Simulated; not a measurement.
# Au2S (model cell, started as antifluorite): a soft mode frozen in, part 2 of 2

Which phase does Au2S (model cell, started as antifluorite) fall into along its unstable mode, and how much energy does it gain?

DFT PBE, scalar-relativistic, plane waves, PAW.

So far, highest frequency on the path or at a solved wavevector (cm⁻¹): step 2 (response at finite wavevector) 195. Also lowest frequency on the path (cm⁻¹): step 2 -224.

The structure was built from a prototype and need not be the compound's stable phase.

### 5. Energy along the mode, all amplitudes (two of the runs are shown above)

An imaginary frequency means negative curvature, so the energy should fall and then rise again as anharmonic terms take over.

Numbers from this step:

```yaml
depth_at_the_lowest_point_sampled: 48.67 meV/atom
largest_atomic_shift_at_that_point: 0.32 Å
```

Energy from the parent against largest atomic shift:

```tsv
largest atomic shift (Å)	energy from the parent (meV/atom)
0.000	0
0.040	-1.70
0.080	-6.44
0.140	-17.4
0.220	-34.4
0.320	-48.7
0.450	-27.9
0.600	120
```

Displacement at unit largest shift by atom:

```tsv
atom	x (Å)	y (Å)	z (Å)	size
S1	0.577	-0.577	-0.577	0.999
Au2	-0.047	0.047	0.047	0.081
Au3	-0.047	0.047	0.047	0.081
```

The lowest of the steps tried is at 0.32 Å, 48.7 meV/atom below the parent; the bottom of the well need not coincide with a step.

### 6. Relaxation from the frozen mode

Starting from the lowest point found, all atoms and the cell are let go, so that strain and other modes of the same symmetry can join in.

Input file input.yaml:

```yaml
crystal:
  lattice:
    - [0.0, 3.1084805263, 3.1084805263]
    - [3.1084805263, 0.0, 3.1084805263]
    - [3.1084805263, 3.1084805263, 0.0]
  atoms:
    - { symbol: S, position: [-0.089152281, 0.029717427, 0.029717427] }
    - { symbol: Au, position: [0.2572556021, 0.247581466, 0.247581466] }
    - { symbol: Au, position: [0.7572556021, 0.747581466, 0.747581466] }
kpoints:
  mp_grid: { grid: [12, 12, 12] }
hamiltonian:
  xc: pbe
scf:
  occupations: { method: methfessel_paxton, width: 0.15 }
output:
  forces: true
  stress: true
  eigenvalues: true
relax:
  adjacent_minimum: "off"
  f_tol: 0.002
  max_steps: 120
  cell: { stress_tol: 0.03 }
```

Command:

```
> dft run input.yaml --threads 4 --pin off --max-ram 7168MiB --backend cpu --events-out ev --progress --plain --runs-dir out
```

Numbers of over 12 decimals in the logs are rounded to 6 here.

The program printed:

```text
[...]
Crystal: 3 atoms, lattice volume = 60.072 Å³
Basis set: ecut = 420 eV, 1211 PW (Γ), exchange–correlation on 60×60×60 points (8 copies of the dense FFT grid, shifted against one another)
Bands: 27, of which v1, the nominal top of the filled ones, is band 22 counted from 1 (21 counted from 0)
Symmetry: 6 space group operations
[...]
k-points: 189 of 1728 (time reversal used)
[...]
SCF iter   1: F=—  HF=-27199.602181 eV  |F-HF|=—  |Δ(HF+E_count)|=         —  Δρ=2.91e-3  dr2=4.55e-3  ethr=1.77e-3  ⟨swp⟩=5.0  Hψ=21383  notcnv=0
[...]
SCF iter   7: F=-27199.602195 eV  HF=-27199.602195 eV  |F-HF|=1.53e-8  |Δ(HF+E_count)|=   2.59e-7  S|Δr|=    0.00e0  Δρ=4.63e-6  dr2=1.54e-8  ethr=2.27e-10  ⟨swp⟩=7.0  Hψ=21269  notcnv=0
SCF 1 converged in 7 iterations: F = -27199.602195 eV  dr2 = 1.54e-8
[...]
relax step   1: F+E_penalty+E_count = -27199.60219464 eV  Δ(F+E_penalty+E_count) = +0.000e0 eV  max|allowed force component| = 2.812e-1 eV/Å  Δτ_max = 0.0000 Å  P = +2.208 GPa  Ω = 60.072 Å³  (7 SCF iters, dr2 threshold 1.00e-7 eV, accepted)
Crystal: 3 atoms, lattice volume = 63.933 Å³
Basis set: ecut = 420 eV, 1267 PW (Γ), exchange–correlation on 60×60×60 points (8 copies of the dense FFT grid, shifted against one another)
[...]
SCF iter   7: F=-27199.742418 eV  HF=-27199.742418 eV  |F-HF|=1.20e-8  |Δ(HF+E_count)|=   2.23e-7  S|Δr|=    0.00e0  Δρ=7.57e-6  dr2=4.59e-8  ethr=6.82e-10  ⟨swp⟩=5.0  Hψ=20386  notcnv=0
SCF 2 converged in 7 iterations: F = -27199.742418 eV  dr2 = 4.59e-8
relax step   2: F+E_penalty+E_count = -27199.74241774 eV  Δ(F+E_penalty+E_count) = -1.402e-1 eV  max|allowed force component| = 2.560e-1 eV/Å  Δτ_max = 0.1344 Å  P = -1.640 GPa  Ω = 63.933 Å³  energy of the carried Pulay correction = -8.667e-4 eV  (7 SCF iters, dr2 threshold 3.00e-7 eV, accepted)
Crystal: 3 atoms, lattice volume = 64.921 Å³
Basis set: ecut = 420 eV, 1285 PW (Γ), exchange–correlation on 60×60×60 points (8 copies of the dense FFT grid, shifted against one another)
[...]
SCF iter   7: F=-27199.873759 eV  HF=-27199.873759 eV  |F-HF|=2.65e-8  |Δ(HF+E_count)|=   2.99e-7  S|Δr|=    0.00e0  Δρ=1.23e-5  dr2=1.30e-7  ethr=6.82e-10  ⟨swp⟩=5.1  Hψ=20645  notcnv=0
SCF 3 converged in 7 iterations: F = -27199.873759 eV  dr2 = 1.30e-7
relax step   3: F+E_penalty+E_count = -27199.87375910 eV  Δ(F+E_penalty+E_count) = -1.313e-1 eV  max|allowed force component| = 2.119e-1 eV/Å  Δτ_max = 0.1947 Å  P = -0.938 GPa  Ω = 64.921 Å³  energy of the carried Pulay correction = -1.080e-3 eV  (7 SCF iters, dr2 threshold 3.00e-7 eV, accepted)
[... from here on, the SCF cycles and remarks between the steps are left out ...]
relax step   4: F+E_penalty+E_count = -27199.93133300 eV  Δ(F+E_penalty+E_count) = -5.757e-2 eV  max|allowed force component| = 1.594e-1 eV/Å  Δτ_max = 0.1950 Å  P = +0.219 GPa  Ω = 66.332 Å³  energy of the carried Pulay correction = -1.379e-3 eV  (8 SCF iters, dr2 threshold 3.00e-7 eV, accepted)
relax step   5: F+E_penalty+E_count = -27199.96706036 eV  Δ(F+E_penalty+E_count) = -3.573e-2 eV  max|allowed force component| = 4.028e-2 eV/Å  Δτ_max = 0.0749 Å  P = -1.136 GPa  Ω = 67.731 Å³  energy of the carried Pulay correction = -1.668e-3 eV  (6 SCF iters, dr2 threshold 3.00e-7 eV, accepted)
relax step   6: F+E_penalty+E_count = -27199.97148393 eV  Δ(F+E_penalty+E_count) = -4.424e-3 eV  max|allowed force component| = 4.206e-2 eV/Å  Δτ_max = 0.0212 Å  P = +0.016 GPa  Ω = 66.729 Å³  energy of the carried Pulay correction = -1.461e-3 eV  (6 SCF iters, dr2 threshold 3.00e-7 eV, accepted)
relax step   7: F+E_penalty+E_count = -27199.97244079 eV  Δ(F+E_penalty+E_count) = -9.569e-4 eV  max|allowed force component| = 2.938e-3 eV/Å  Δτ_max = 0.0096 Å  P = -0.001 GPa  Ω = 66.820 Å³  energy of the carried Pulay correction = -1.480e-3 eV  (4 SCF iters, dr2 threshold 3.00e-7 eV, accepted)
relax step   8: F+E_penalty+E_count = -27199.97244478 eV  Δ(F+E_penalty+E_count) = -3.995e-6 eV  max|allowed force component| = 8.976e-4 eV/Å  Δτ_max = 0.0012 Å  P = -0.000 GPa  Ω = 66.823 Å³  energy of the carried Pulay correction = -1.481e-3 eV  (6 SCF iters, dr2 threshold 5.40e-10 eV, accepted)
relax step   9: F+E_penalty+E_count = -27199.98550945 eV  Δ(F+E_penalty+E_count) = -1.306e-2 eV  max|allowed force component| = 5.527e-3 eV/Å  Δτ_max = 0.0000 Å  P = +0.372 GPa  Ω = 66.823 Å³  stress off target by 1.00e0 GPa  SCF on the basis re-selected at this cell (its energy is not comparable with the rows above)  (10 SCF iters)
relax step  10: F+E_penalty+E_count = -27199.99168132 eV  Δ(F+E_penalty+E_count) = -6.172e-3 eV  max|allowed force component| = 5.953e-3 eV/Å  Δτ_max = 0.0247 Å  P = +0.155 GPa  Ω = 67.359 Å³  energy of the carried Pulay correction = -1.275e-4 eV  (5 SCF iters, dr2 threshold 3.00e-7 eV, accepted)
relax step  11: F+E_penalty+E_count = -27199.99545135 eV  Δ(F+E_penalty+E_count) = -3.770e-3 eV  max|allowed force component| = 1.941e-2 eV/Å  Δτ_max = 0.0383 Å  P = -0.022 GPa  Ω = 67.978 Å³  energy of the carried Pulay correction = -2.863e-4 eV  (5 SCF iters, dr2 threshold 3.00e-7 eV, accepted)
relax step  12: F+E_penalty+E_count = -27199.99558239 eV  Δ(F+E_penalty+E_count) = -1.310e-4 eV  max|allowed force component| = 9.669e-4 eV/Å  Δτ_max = 0.0031 Å  P = +0.007 GPa  Ω = 67.972 Å³  energy of the carried Pulay correction = -2.875e-4 eV  (5 SCF iters, dr2 threshold 5.54e-8 eV, accepted)
relax step  13: F+E_penalty+E_count = -27199.99558025 eV  Δ(F+E_penalty+E_count) = +2.141e-6 eV  max|allowed force component| = 1.989e-4 eV/Å  Δτ_max = 0.0015 Å  P = -0.004 GPa  Ω = 67.997 Å³  energy of the carried Pulay correction = -2.939e-4 eV  (7 SCF iters, accepted)
[...]
SCF iter   7: F=-27199.995856 eV  HF=-27199.995856 eV  |F-HF|=0.00e0  |Δ(HF+E_count)|=  1.64e-10  S|Δr|=    0.00e0  Δρ=7.31e-8  dr2=5.51e-12  ethr=1.00e-12  ⟨swp⟩=6.0  Hψ=22993  notcnv=0
SCF 14 converged in 7 iterations: F = -27199.995856 eV  dr2 = 5.51e-12
relax step  14: F+E_penalty+E_count = -27199.99585641 eV  Δ(F+E_penalty+E_count) = -2.762e-4 eV  max|allowed force component| = 4.848e-4 eV/Å  Δτ_max = 0.0000 Å  P = -0.009 GPa  Ω = 67.997 Å³  stress off target by 9.06e-3 GPa  SCF on the basis re-selected at this cell (its energy is not comparable with the rows above)  (7 SCF iters)
[...]
SCF converged after 7 iterations
[...]
Free energy (F): -27199.995856 eV
[...]
Internal energy: -27199.996789 eV  (E = F + TS)
E sigma→0 (E₀):  -27199.996090 eV
Entropy (-TS):   0.000933 eV (0.311 meV/atom)
Fermi energy:    11.177199 eV
[...]
--- Forces (eV/Å), atoms counted from 1 ---
  atom   1  S      0.00044057    -0.00044057    -0.00044057
  atom   2  Au    -0.00048489     0.00048489     0.00048489
  atom   3  Au     0.00004398    -0.00004398    -0.00004398
  max |Σ_I F_I| component: 3.53e-7 eV/Å
--- Stress (GPa, compression-positive) ---
       -0.009034      -0.000028      -0.000028
       -0.000028      -0.009034       0.000028
       -0.000028       0.000028      -0.009034
  P = ⅓ Tr σ = -0.0090 GPa (-0.090 kbar)
--- Band table (eV; the first three rows and the last of 189) ---
  k-point 0: bands = [... 18 lower, 8.6180, 8.8469, 10.2861, 11.0819, 11.0819, 13.8978, 17.3585, 17.3585, ... 1 higher]
  k-point 1: bands = [... 18 lower, 8.5789, 9.1346, 10.2466, 10.8355, 11.0711, 14.1372, 17.0182, 17.3173, ... 1 higher]
  k-point 2: bands = [... 18 lower, 8.5076, 9.4300, 10.0052, 10.5615, 11.0290, 14.5911, 16.5058, 17.1981, ... 1 higher]
  k-point 188: bands = [... 18 lower, 8.3351, 8.3351, 11.1887, 11.7009, 11.7009, 14.6756, 16.9037, 16.9037, ... 1 higher]
--- Relaxed structure (12 steps of the walk, 12 accepted, 2 SCFs on fresh bases) ---
  F+E_penalty+E_count = -27199.99585641 eV   max|allowed force component| = 4.848e-4 eV/Å   (the final SCF, on the basis selected at the relaxed cell)
  cell:  # Å, volume = 67.9971 Å³
    - [-0.558942, 3.541770, 3.541770]
    - [2.982827, 0.0, 2.982827]
    - [2.982827, 2.982827, 0.0]
  atoms:
    - { symbol: S, position: [-0.223527, 0.074509, 0.074509] }
    - { symbol: Au, position: [0.248705, 0.250432, 0.250432] }
    - { symbol: Au, position: [0.900180, 0.699940, 0.699940] }
```

The job ended after 1.8 min (4 threads of Arm Neoverse V1, shared host; peak memory 0.68 GiB).

The steps of the relaxation:

```tsv
step	energy less that of the first step (eV)	largest force component (eV/Å)	pressure (GPa)	volume (Å³)
1	0.0000	0.2812	2.21	60.07
2	-0.1402	0.2560	-1.64	63.93
3	-0.2716	0.2119	-0.94	64.92
4	-0.3291	0.1594	0.22	66.33
5	-0.3649	0.0403	-1.14	67.73
6	-0.3693	0.0421	0.02	66.73
7	-0.3702	0.0029	0.00	66.82
8	-0.3702	0.0009	0.00	66.82
9*	-0.3833	0.0055	0.37	66.82
10	-0.3895	0.0060	0.16	67.36
11	-0.3933	0.0194	-0.02	67.98
12	-0.3934	0.0010	0.01	67.97
13	-0.3934	0.0002	0.00	68.00
14*	-0.3937	0.0005	-0.01	68.00
```

Relaxation steps marked * repeat the geometry before them on a plane-wave basis chosen anew for their cell, so energy and pressure can jump there.

The run keeps the 6 symmetry operations that it works with, so distortions that break them were not tested.

```tsv
cell as run	before	after	change
a (Å)	4.396	5.040	+14.6 %
b (Å)	4.396	4.218	-4.0 %
c (Å)	4.396	4.218	-4.0 %
β (°)	60.00	65.26	+8.8 %
γ (°)	60.00	65.26	+8.8 %
volume (Å³/atom)	20.02	22.67	+13.2 %
```

The atoms that moved most (Å, as changes of fractional coordinates times the final cell):

```tsv
atom	dx	dy	dz	length
Au3	-0.364	0.364	0.364	0.631
S1	0.342	-0.342	-0.342	0.593
Au2	0.022	-0.022	-0.022	0.038
```

The relaxed structure:

```xyz
3
Lattice="-0.5589 3.5418 3.5418 2.9828 0.0000 2.9828 2.9828 2.9828 0.0000" Properties=species:S:1:pos:R:3 pbc="T T T"
S     0.5694   -0.5694   -0.5694
Au    1.3550    1.6279    1.6279
Au    3.6725    5.2760    5.2760
```

This step gave:

```yaml
pressure: -0.009034 GPa
volume_per_atom: 22.67 Å³
```

The distorted start has space group R3m; the relaxation ends in R3m.

### 7. The new phase in its own primitive cell

The relaxed structure is symmetrised, reduced to its primitive cell and relaxed tightly, as its phonons need.

input.yaml, the sections that differ from step 6:

```yaml
crystal:
  lattice:
    - [2.1091775059, 1.2177342008, 4.4123890971]
    - [-2.1091775059, 1.2177342008, 4.4123890971]
    - [0.0, -2.4354684015, 4.4123890971]
  atoms:
    - { symbol: S, position: [0.0745088972, 0.0745088972, 0.0745088972] }
    - { symbol: Au, position: [0.250431606, 0.250431606, 0.250431606] }
    - { symbol: Au, position: [0.6999398558, 0.6999398558, 0.6999398558] }
relax:
  adjacent_minimum: "off"
  f_tol: 0.001
  max_steps: 60
  cell: { stress_tol: 0.01 }
# kpoints, hamiltonian, scf, output: as in step 6
```

The program printed:

```text
[...]
Crystal: 3 atoms, lattice volume = 67.997 Å³
Basis set: ecut = 420 eV, 1311 PW (Γ), exchange–correlation on 72×72×72 points (8 copies of the dense FFT grid, shifted against one another)
Bands: 27, of which v1, the nominal top of the filled ones, is band 22 counted from 1 (21 counted from 0)
Symmetry: 6 space group operations
[...]
k-points: 189 of 1728 (time reversal used)
[...]
--- Relaxed structure (1 steps of the walk, 1 accepted, 1 SCFs on fresh bases) ---
[...]
cell:  # Å, volume = 67.9971 Å³
    - [2.109178, 1.217734, 4.412389]
    - [-2.109178, 1.217734, 4.412389]
    - [0.0, -2.435468, 4.412389]
  atoms:
    - { symbol: S, position: [0.0745088972, 0.0745088972, 0.0745088972] }
    - { symbol: Au, position: [0.250431606, 0.250431606, 0.250431606] }
    - { symbol: Au, position: [0.699940, 0.699940, 0.699940] }
[key lines of the parts left out:]
SCF converged after 6 iterations
Free energy (F): -27199.995856 eV
Fermi energy:    11.177199 eV
P = ⅓ Tr σ = -0.0090 GPa (-0.090 kbar)
```

Wall time 18 s (4 threads); peak memory 0.64 GiB.

Little changed from the start: no atom moved by 0.005 Å and no cell edge by 0.1 %.

Numbers from this step:

| Quantity | Value |
| --- | --- |
| pressure | -0.009033 GPa |

The largest force component left is 0.84 meV/Å and the pressure is -0.009 GPa, within the tolerances set. The cell now holds 22.67 Å³/atom.

### 8. Modes of the new phase

A relaxed structure may still be a saddle point, so its zone-centre modes are computed. No field response is asked, since the mesh shows no gap.

input.yaml, the sections that differ from step 7:

```yaml
crystal:
  lattice:
    - [2.1091775059, 1.2177342008, 4.4123890971]
    - [-2.1091775059, 1.2177342008, 4.4123890971]
    - [0.0, -2.4354684016, 4.4123890971]
  atoms:
    - { symbol: S, position: [0.0745088972, 0.0745088972, 0.0745088972] }
    - { symbol: Au, position: [0.250431606, 0.250431606, 0.250431606] }
    - { symbol: Au, position: [0.6999398558, 0.6999398558, 0.6999398558] }
output:
  eigenvalues: true
phonons:
  method: dfpt
# kpoints, hamiltonian, scf: as in step 7
# relax: removed
```

The program printed:

```text
[...]
Crystal: 3 atoms, lattice volume = 67.997 Å³
Basis set: ecut = 420 eV, 1311 PW (Γ), exchange–correlation on 72×72×72 points (8 copies of the dense FFT grid, shifted against one another)
Bands: 27, of which v1, the nominal top of the filled ones, is band 22 counted from 1 (21 counted from 0)
Symmetry: 6 space group operations
k-points: 476 of 1728 (irreducible under 2 space group operations, time reversal used)
[...]
SCF iter   1: F=—  HF=-27199.996848 eV  |F-HF|=—  |Δ(HF+E_count)|=         —  Δρ=2.99e-3  dr2=1.07e-2  ethr=1.77e-3  ⟨swp⟩=5.4  Hψ=54839  notcnv=0
[...]
SCF iter  10: F=-27199.995856 eV  HF=-27199.995856 eV  |F-HF|=3.64e-12  |Δ(HF+E_count)|=  1.46e-11  S|Δr|=    0.00e0  Δρ=3.66e-8  dr2=6.43e-13  ethr=1.00e-12  ⟨swp⟩=8.0  Hψ=58509  notcnv=0
SCF 1 converged in 10 iterations: F = -27199.995856 eV  dr2 = 6.43e-13
[...]
DFPT response loops at Γ: preconditioner auto → Kerker (q_TF=auto, 2.537 Å⁻¹) (partly filled bands, converged f_vac=0.095); β = 1.00, the filter's whole step (`scf.mixing.beta` (0.50) is not read by the response loops under this deck's `scf.mixing.preconditioner`; to damp them name `kerker` or `kerker_dos`, under which they read `scf.mixing.beta`, and type it under 1.00, their step now; both keys bind the ground state too); Broyden in place of MSR1
SCF converged after 10 iterations
[...]
Free energy (F): -27199.995856 eV
[...]
Internal energy: -27199.996789 eV  (E = F + TS)
E sigma→0 (E₀):  -27199.996090 eV
Entropy (-TS):   0.000933 eV (0.311 meV/atom)
Fermi energy:    11.177199 eV
Step filling:    the computed levels leave a gap of 0.0000 eV = 0.0 smearing widths at the electron count; against every level under it full and every level over it empty, smearing changes F+E_penalty+E_count by +0.605 meV and its σ→0 estimate by +0.372 meV
[...]
--- Band table (eV; the first three rows and the last of 476) ---
  k-point 0: bands = [... 18 lower, 8.6180, 8.8469, 10.2861, 11.0819, 11.0819, 13.8978, 17.3585, 17.3585, ... 1 higher]
  k-point 1: bands = [... 18 lower, 8.5789, 9.1346, 10.2466, 10.8355, 11.0711, 14.1372, 17.0182, 17.3173, ... 1 higher]
  k-point 2: bands = [... 18 lower, 8.5076, 9.4300, 10.0052, 10.5615, 11.0290, 14.5911, 16.5058, 17.1981, ... 1 higher]
  k-point 475: bands = [... 18 lower, 8.3351, 8.3351, 11.1887, 11.7009, 11.7009, 14.6756, 16.9037, 16.9037, ... 1 higher]
--- Phonons (Γ-DFPT): 6 representative perturbations + reference, on 476 of 1728 k-points (Σ response iterations 18) ---
  k mesh reduced under 2 symmetry operations, with k and −k counted as one. Each operation leaves every solved perturbation unchanged. A smaller set is not used because it would not reduce the number of displacements times k-points to solve
  ASR residual: 3.512e-5 → 0.000e0 eV/Å²; symmetrization residual: 1.317e-5 eV/Å²
  ASR residual per site (eV/Å²): 7.09e-6 3.51e-5 9.01e-6
  Γ frequencies (cm⁻¹): 0.00 0.00 0.00 39.37 39.37 76.11 141.47 141.47 282.00
  non-analytic LO–TO correction: not included (Born effective charges unavailable; polar crystals: no LO–TO splitting at Γ)
```

It took 2.9 min on 4 threads; peak memory 2.2 GiB.

Numbers from this step:

| Quantity | Value |
| --- | --- |
| sum-rule residual before enforcement | 3.51e-5 eV/Å² |
| point group | 3m |
| highest optical mode at the zone centre (no LO-TO term) | 282 cm⁻¹ |
| lowest optical zone-centre mode | 39.37 cm⁻¹ |

Patterns of degenerate modes are one choice out of their space. The modes at Γ (shares of kinetic energy by element, %):

```tsv
mode	frequency (cm⁻¹)	symmetry	S %	Au %
1	0.0	acoustic	8	92
2	0.0	acoustic	8	92
3	0.0	acoustic	8	92
4	39.4	E	16	84
5	39.4	E	16	84
6	76.1	A1	5	95
7	141.5	E	77	23
8	141.5	E	77	23
9	282.0	A1	88	12
```

Displacements in mode 4 (39.4 cm⁻¹), the largest set to 1:
```
S1   0.04 -1.00  0.00
Au2 -0.03  0.73  0.00
Au3  0.03 -0.57  0.00
```

Displacements in mode 9 (282.0 cm⁻¹), the largest set to 1:
```
S1   0.00  0.00  1.00
Au2  0.00  0.00 -0.15
Au3  0.00  0.00 -0.01
```

Before it was imposed, the acoustic sum rule was missed by 3.5e-5 eV/Å². Small misses are needed for a sound result but don't prove that mesh and cutoff are converged. The lowest optical mode is real, 39.4 cm⁻¹.

### 9. Outcome

* unstable mode of the parent: q = (0, 0, 0), 224i cm⁻¹
* depth at the lowest point sampled: 48.7 meV/atom
* largest atomic shift at that point: 0.32 Å
* space group reached (within 0.01 Å): R3m
* energy gained over the parent (first relaxation, on the mesh of the frozen mode): 180 meV/atom
* volume per atom, phase reached: 22.7 Å³
* lowest optical zone-centre mode, phase reached: 39.4 cm⁻¹
* highest optical mode at the zone centre (no LO-TO term), phase reached: 282 cm⁻¹

In words: Along this mode the structure falls into R3m, 180 meV/atom below the parent. At the parent's cell the well is 48.67 meV/atom deep on the steps tried, with its lowest point at a shift of 0.32 Å. Relaxing atoms and cell changes the gain by +131.29 meV/atom against the lowest step (energies at zero smearing). Most of the total comes from this relaxation. The new phase has no imaginary mode at the zone centre of its cell; other wavevectors were not checked. Of the 3 patterns followed to their end from this parent, this one ends 64.0 meV/atom above the lowest, I4mm. Each path keeps the symmetry of its pattern, so a lower phase may lie along a pattern not tried. With no gap, or one that is small against the smearing, the frequencies hang on the k mesh and the smearing, most of all near Kohn anomalies. Spin-orbit coupling is left out, which can matter for the heavy elements here. The starting cell was built on a prototype and not taken from a measurement, so the phase need not exist.

[Logs are printed without paths, hosts, clocks, repeated set-up lines and the standing remarks that a program may print on its own settings, such as how far it seeks lower states.]

[Hosts, paths, dates, database ids (printed as entryN), source tags and the programs' standing remarks are cut or masked in the printed files.]
